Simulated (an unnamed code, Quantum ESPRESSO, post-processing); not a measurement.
# honeycomb InP, 1 layer in a field-effect set-up, part 4 of 8

How rigid are the bands of honeycomb InP, 1 layer under field-effect doping?

Quantum ESPRESSO 7.5; plane-wave DFT, LDA, GBRV ultrasoft pseudopotentials; geometry by the unnamed code with PAW datasets.

So far. Step 3 (SCF with pw.x: neutral sheet, no gate): The run needed 19 iterations to bring the estimated error under 1e-07 Ry. Step 6 (Bands along a path: neutral sheet, no gate): Along this path the valence top lies at K and the conduction bottom at Γ.

## 7. Ground state: charge -0.0313 e against a gate

gate = .true. adds a charged plate at zgate that balances tot_charge; a barrier (block_1 to block_2, block_height) keeps the electrons off it, and dipfield leaves the far side free of field. Negative tot_charge adds electrons. The total energies that the log prints beside a gate are not used here.

g1.in

```
&control
  prefix = 'g1'
  outdir = './out'
  pseudo_dir = './pseudo'
  calculation = 'scf'
  tprnfor = .true.
  tefield = .true.
  dipfield = .true.
  gate = .true.
/
&system
  ibrav = 0
  nat = 2
  ntyp = 2
  ecutwfc = 40
  ecutrho = 200
  occupations = 'smearing'
  smearing = 'fd'
  degauss = 0.004
  edir = 3
  emaxpos = 0.245778
  eopreg = 0.01
  eamp = 0.0
  zgate = 0.257778
  block = .true.
  block_1 = 0.168889
  block_2 = 0.346667
  block_height = 2.0
  tot_charge = -0.0313
  nbnd = 15
/
&electrons
  conv_thr = 1e-07
  mixing_beta = 0.4
  electron_maxstep = 120
  mixing_mode = 'local-TF'
  startingpot = 'file'
/
ATOMIC_SPECIES
  P   30.9738  p_lda_v1.5.uspp.F.UPF
  In  114.8180  in_lda_v1.4.uspp.F.UPF
CELL_PARAMETERS angstrom
  4.22035101947101 0.00000000000000 -0.00000000000000
  -2.11017550973551 3.65493119574945 -0.00000000000000
  -0.00000000000000 -0.00000000000000 22.50000000000000
ATOMIC_POSITIONS crystal
  P   0.666666666667 0.333333333333 0.488950774493
  In  0.333333333333 0.666666666667 0.511049225507
K_POINTS automatic
  12 12 1 0 0 0
```

The run is started by

```bash
$ cp -r out/g0.save out/g1.save
$ OMP_NUM_THREADS=1 mpirun -n 4 pw.x -nk 4 -in g1.in > g1.out
```

The log of the run:

```text
[banner, memory and clock lines left out]
Program PWSCF v.7.5 starts
[citation notice left out]

[...]
Message from routine setup:
[...]
bravais-lattice index     =            0
     lattice parameter (alat)  =       7.9753  a.u.
     unit-cell volume          =    2342.1079 (a.u.)^3
     number of atoms/cell      =            2
     number of atomic types    =            2
     number of electrons       =        18.03
     number of Kohn-Sham states=           15
     kinetic-energy cutoff     =      40.0000  Ry
     charge density cutoff     =     200.0000  Ry
     scf convergence threshold =      1.0E-07
     mixing beta               =       0.4000
     number of iterations used =            8  local-TF  mixing
     Exchange-correlation=  SLA  PZ   NOGX NOGC
                           (   1   1   0   0   0   0   0)

[...]
PseudoPot. # 1 for P  read from file:
     ./pseudo/p_lda_v1.5.uspp.F.UPF
     Pseudo is Ultrasoft + core correction, Zval =  5.0
     Generated by new atomic code, or converted to UPF format
     Using radial grid of  903 points,  6 beta functions with:
                l(1) =   0
                l(2) =   0
                l(3) =   1
                l(4) =   1
                l(5) =   2
                l(6) =   2
     Q(r) pseudized with  8 coefficients,  rinner =    1.300   1.300   1.300
                                                       1.300   1.300

     PseudoPot. # 2 for In read from file:
     ./pseudo/in_lda_v1.4.uspp.F.UPF
     Pseudo is Ultrasoft + core correction, Zval = 13.0
     Generated by new atomic code, or converted to UPF format
     Using radial grid of  889 points,  6 beta functions with:
                l(1) =   0
                l(2) =   0
                l(3) =   1
                l(4) =   1
                l(5) =   2
                l(6) =   2
     Q(r) pseudized with  6 coefficients,  rinner =    1.400   1.400   1.400
                                                       1.400   1.400

     atomic species   valence    mass     pseudopotential
     P                 5.00    30.97380     P ( 1.00)
     In               13.00   114.81800     In( 1.00)

      6 Sym. Ops. (no inversion) found

                                    s                        frac. trans.

      isym =  1     identity

 cryst.   s( 1) = (     1          0          0      )
                  (     0          1          0      )
                  (     0          0          1      )

 cart.    s( 1) = (  1.0000000  0.0000000  0.0000000 )
                  (  0.0000000  1.0000000  0.0000000 )
                  (  0.0000000  0.0000000  1.0000000 )

      isym =  2     120 deg rotation - cryst. axis [0,0,1]

 cryst.   s( 2) = (     0          1          0      )
                  (    -1         -1          0      )
                  (     0          0          1      )

 cart.    s( 2) = ( -0.5000000 -0.8660254  0.0000000 )
                  (  0.8660254 -0.5000000  0.0000000 )
                  (  0.0000000  0.0000000  1.0000000 )

      isym =  3     120 deg rotation - cryst. axis [0,0,-1]

 cryst.   s( 3) = (    -1         -1          0      )
                  (     1          0          0      )
                  (     0          0          1      )

 cart.    s( 3) = ( -0.5000000  0.8660254  0.0000000 )
                  ( -0.8660254 -0.5000000  0.0000000 )
                  (  0.0000000  0.0000000  1.0000000 )

      isym =  4     inv. 180 deg rotation - cart. axis [1,0,0]

 cryst.   s( 4) = (    -1          0          0      )
                  (     1          1          0      )
                  (     0          0          1      )

 cart.    s( 4) = ( -1.0000000 -0.0000000  0.0000000 )
                  (  0.0000000  1.0000000  0.0000000 )
                  (  0.0000000  0.0000000  1.0000000 )

      isym =  5     inv. 180 deg rotation - cryst. axis [0,1,0]

 cryst.   s( 5) = (     1          1          0      )
                  (     0         -1          0      )
                  (     0          0          1      )

 cart.    s( 5) = (  0.5000000  0.8660254  0.0000000 )
                  (  0.8660254 -0.5000000  0.0000000 )
                  (  0.0000000  0.0000000  1.0000000 )

      isym =  6     inv. 180 deg rotation - cryst. axis [1,1,0]

 cryst.   s( 6) = (     0         -1          0      )
                  (    -1          0          0      )
                  (     0          0          1      )

 cart.    s( 6) = (  0.5000000 -0.8660254  0.0000000 )
                  ( -0.8660254 -0.5000000  0.0000000 )
                  (  0.0000000  0.0000000  1.0000000 )

[...]
number of k points=    19  Fermi-Dirac smearing, width (Ry)=  0.0040
[...]
Dense  grid:   111677 G-vectors     FFT dimensions: (  36,  36, 192)

     Smooth grid:    79881 G-vectors     FFT dimensions: (  36,  36, 180)

     Adding charged plate to compensate the charge of the system - add_gatefield
     see PRB 89, 245406 (2014), works only for 2D systems perpendicular to z
                                i.e. 3rd lattice vector is (0,0,c)

        prefactor of the potential in [Ha a.u.]:    -0.003570
               position of the gate within cell:     0.25778
         ion-gate + gate-gate contribution to the total energy:    -1.014671
                         gate-gate contribution:     0.000792

[...]
------------------
[...]
negative rho (up, down):  2.799E-03 0.000E+00

[...]
Dipole               -0.0805 Ry au,         -0.2047 Debye
[...]
total energy              =    -149.53613940 Ry
     estimated scf accuracy    <       0.00003924 Ry

     iteration #  5     ecut=    40.00 Ry     beta= 0.40
[...]
[...]
------------------
[...]
negative rho (up, down):  1.947E-03 0.000E+00

[...]
Dipole               -0.0771 Ry au,         -0.1959 Debye
[...]
total energy              =    -149.53612989 Ry
     estimated scf accuracy    <       0.00002651 Ry

     iteration #  6     ecut=    40.00 Ry     beta= 0.40
[...]
[...]
------------------
[...]
negative rho (up, down):  1.244E-03 0.000E+00

[...]
Dipole               -0.0821 Ry au,         -0.2088 Debye
[...]
total energy              =    -149.53612211 Ry
     estimated scf accuracy    <       0.00000907 Ry

[...]
iteration #  9     ecut=    40.00 Ry     beta= 0.40
[...]
[...]
------------------
[...]
negative rho (up, down):  5.717E-04 0.000E+00

[...]
Dipole               -0.0997 Ry au,         -0.2535 Debye
[...]
total energy              =    -149.53611472 Ry
     estimated scf accuracy    <       0.00000081 Ry

     iteration # 10     ecut=    40.00 Ry     beta= 0.40
[...]
[...]
------------------
[...]
negative rho (up, down):  3.834E-04 0.000E+00

[...]
Dipole               -0.1016 Ry au,         -0.2582 Debye
[...]
total energy              =    -149.53611383 Ry
     estimated scf accuracy    <       0.00000028 Ry

     iteration # 11     ecut=    40.00 Ry     beta= 0.40
[...]
[...]
------------------
[...]
negative rho (up, down):  3.756E-04 0.000E+00

[...]
Dipole               -0.1015 Ry au,         -0.2580 Debye
[...]
total energy              =    -149.53611388 Ry
     estimated scf accuracy    <       0.00000019 Ry

     iteration # 12     ecut=    40.00 Ry     beta= 0.40
[...]
[...]
------------------
[...]
negative rho (up, down):  3.445E-04 0.000E+00

[...]
Dipole               -0.1017 Ry au,         -0.2586 Debye
[...]
End of self-consistent calculation

          k = 0.0000 0.0000 0.0000 (  9877 PWs)   bands (ev):

   -17.3231 -17.2118 -17.2118 -17.1010 -17.1010 -13.4057  -5.3495  -3.5262
    -3.5262  -2.4553   0.2647   1.5240   1.5240   1.5527   2.1409

     occupation numbers
     1.0000   1.0000   1.0000   1.0000   1.0000   1.0000   1.0000   1.0000
     1.0000   0.9999   0.0000   0.0000   0.0000   0.0000   0.0000

          k = 0.0000 0.0962 0.0000 (  9914 PWs)   bands (ev):

   -17.3217 -17.2125 -17.2078 -17.1025 -17.1003 -13.3465  -5.3710  -4.1684
    -3.6463  -1.8442   0.3213   1.3955   1.6271   1.7543   2.1983

     occupation numbers
     1.0000   1.0000   1.0000   1.0000   1.0000   1.0000   1.0000   1.0000
     1.0000   0.2088   0.0000   0.0000   0.0000   0.0000   0.0000

[...]
the Fermi energy is    -1.9167 ev

!    total energy              =    -149.53611386 Ry
     estimated scf accuracy    <       0.00000005 Ry
     smearing contrib. (-TS)   =      -0.00017138 Ry
     internal energy E=F+TS    =    -149.53594248 Ry

     The total energy is F=E-TS. E is the sum of the following terms:
     one-electron contribution =    -486.54092118 Ry
     hartree contribution      =     249.00604450 Ry
     xc contribution           =     -42.99754236 Ry
     ewald contribution        =     132.01109193 Ry
     electric field correction =       0.00005552 Ry
     gate field correction     =      -1.01467089 Ry

     convergence has been achieved in  12 iterations

     negative rho (up, down):  3.445E-04 0.000E+00

     Forces acting on atoms (cartesian axes, Ry/au):

     atom    1 type  1   force =     0.00000000    0.00000000    0.00777914
     atom    2 type  2   force =     0.00000000    0.00000000   -0.00777914
     The non-local contrib.  to forces
     atom    1 type  1   force =     0.00000000    0.00000000    0.19432457
     atom    2 type  2   force =     0.00000000   -0.00000000    0.06407860
     The ionic contribution  to forces
     atom    1 type  1   force =    -0.00000000    0.00000000   -4.68361004
     atom    2 type  2   force =     0.00000000   -0.00000000    4.68361004
     The local contribution  to forces
     atom    1 type  1   force =    -0.00000000    0.00000000    4.48382712
     atom    2 type  2   force =     0.00000000   -0.00000000   -4.80436296
     The core correction contribution to forces
     atom    1 type  1   force =     0.00000000   -0.00000000   -0.01094865
     atom    2 type  2   force =     0.00000000   -0.00000000   -0.01015327
     The Hubbard contrib.    to forces
     atom    1 type  1   force =     0.00000000    0.00000000    0.00000000
     atom    2 type  2   force =     0.00000000    0.00000000    0.00000000
     The SCF correction term to forces
     atom    1 type  1   force =    -0.00000000    0.00000000   -0.00000817
     atom    2 type  2   force =     0.00000001    0.00000000   -0.00048924

     Gate contribution to forces:
     atom    1 type  1   force =     0.00000000    0.00000000    0.01919561
     atom    2 type  2   force =     0.00000000    0.00000000    0.04580594

     Total force =     0.011001     Total SCF correction =     0.000489

[...]
```

Read from the output:

| Property | Result |
| --- | --- |
| Fermi energy | -1.917 eV |

The run needed 12 iterations to bring the estimated error under 1e-07 Ry.

## 8. Density by pp.x

g1.rho.in

```
&inputpp
  prefix = 'g1'
  outdir = './out'
  filplot = 'g1.rho.dat'
  plot_num = 0
/
```

The run is started by

```bash
$ OMP_NUM_THREADS=1 mpirun -n 4 pp.x -in g1.rho.in > g1.rho.out
```

Numbers from this step:

```
electrons by integration : 18.03 e
```

The density integrates to 18.031 electrons, as the 18.03 of the input ask.

## 9. Potential by pp.x

The potential should show the barrier, the kink at the plate, the step of the dipole correction and a flat far side.

g1.pot.in

```
&inputpp
  prefix = 'g1'
  outdir = './out'
  filplot = 'g1.pot.dat'
  plot_num = 11
/
```

The run is started by

```bash
$ OMP_NUM_THREADS=1 mpirun -n 4 pp.x -in g1.pot.in > g1.pot.out
```

The log of the run:

```text
[banner, memory and clock lines left out]
Program POST-PROC v.7.5 starts
[citation notice left out]

[...]
./out/g1.save/

[...]
negative rho (up, down):  3.445E-04 0.000E+00

     Adding external electric field

     Computed dipole along edir(3) :
        Dipole               -0.1017 Ry au,         -0.2586 Debye
        Dipole field         -0.0005 Ry au,

        Potential amp.        0.0460 Ry
        Total length         42.0936 bohr

     Calling punch_plot, plot_num =  11

     Adding external electric field

     Computed dipole along edir(3) :
        Dipole               -0.1017 Ry au,         -0.2586 Debye
        Dipole field         -0.0005 Ry au,

        Potential amp.        0.0460 Ry
        Total length         42.0936 bohr

     Writing data to file  g1.pot.dat
     Message from routine chdens:
     namelist plot not found or invalid, exiting
```

Electrostatic potential energy of an electron, with the sawtooth; zero at the Fermi level. Potential energy, planar mean against z:

z (Å), potential energy, planar mean (eV) and a bar from the least value:
```
      0.0        3.6 ############
      0.5        3.6 ############
      1.0        3.6 ############
      1.5        3.6 ############
      2.0        3.6 ############
      2.5        3.6 ############
      3.0        3.6 ############
      3.5        3.6 ############
      4.0       26.5 ###########################
      4.5       30.8 ##############################
      5.0       30.8 ##############################
      5.5       30.8 ##############################
      6.0       30.2 ##############################
      6.5       30.4 ##############################
      7.0       30.6 ##############################
      7.5       30.8 ##############################
      8.0        3.7 ############
      8.5        3.9 ############
      9.0        4.0 ############
      9.5        3.7 ############
     10.0        2.1 ###########
     10.5       -4.3 #######
     11.0      -14.9 
     11.5      -13.8 #
     12.0       -5.9 ######
     12.5        0.8 ##########
     13.0        2.9 ############
     13.5        3.4 ############
     14.0        3.5 ############
     14.5        3.5 ############
     15.0        3.6 ############
     15.5        3.6 ############
     16.0        3.6 ############
     16.5        3.6 ############
     17.0        3.6 ############
     17.5        3.6 ############
     18.0        3.6 ############
     18.5        3.6 ############
     19.0        3.6 ############
     19.5        3.6 ############
     20.0        3.6 ############
     20.5        3.6 ############
     21.0        3.6 ############
     21.5        3.6 ############
     22.0        3.6 ############
```

## 10. Induced charge

Table of planar mean by z:

z (Å), planar mean (e/Å³) and a bar from the least value:
```
        5    0.00000 ##
        6    0.00000 ##
        7   -0.00002 ##
        8   -0.00006 #
        9    0.00045 ###########
       10    0.00135 ##############################
       11    0.00026 ########
       12    0.00010 ####
       13   -0.00010 
       14   -0.00001 ##
       15    0.00000 ##
       16    0.00000 ##
```

The running integral, electrons below z by z:

z (Å), running integral, electrons below z (e/Å²) and a bar from the least value:
```
      5.5    0.00000 #
      6.0    0.00000 #
      6.5    0.00000 #
      7.0   -0.00001 #
      7.5   -0.00003 
      8.0   -0.00007 
      8.5   -0.00005 
      9.0    0.00009 ##
      9.5    0.00048 #######
     10.0    0.00111 ################
     10.5    0.00166 #######################
     11.0    0.00187 ##########################
     11.5    0.00206 ############################
     12.0    0.00218 ##############################
     12.5    0.00214 #############################
     13.0    0.00208 #############################
     13.5    0.00205 ############################
     14.0    0.00203 ############################
     14.5    0.00203 ############################
     15.0    0.00203 ############################
     15.5    0.00203 ############################
     16.0    0.00203 ############################
     16.5    0.00203 ############################
     17.0    0.00203 ############################
     17.5    0.00203 ############################
     18.0    0.00203 ############################
     18.5    0.00203 ############################
     19.0    0.00203 ############################
     19.5    0.00203 ############################
     20.0    0.00203 ############################
     20.5    0.00203 ############################
     21.0    0.00203 ############################
     21.5    0.00203 ############################
     22.0    0.00203 ############################
```

(Continued in part 5 of 8.)

[Logs are printed without paths, hosts, clocks, repeated set-up lines and the standing remarks that a program may print on its own settings, such as how far it seeks lower states.]

[Hosts, paths, dates, database ids (printed as entryN), source tags and the programs' standing remarks are cut or masked in the printed files.]

[Maps of the electrostatic potential energy from the unnamed code leave out the sawtooth potential of an applied field or a dipole correction, so their vacuum need not be flat; planar profiles and work functions include it.]
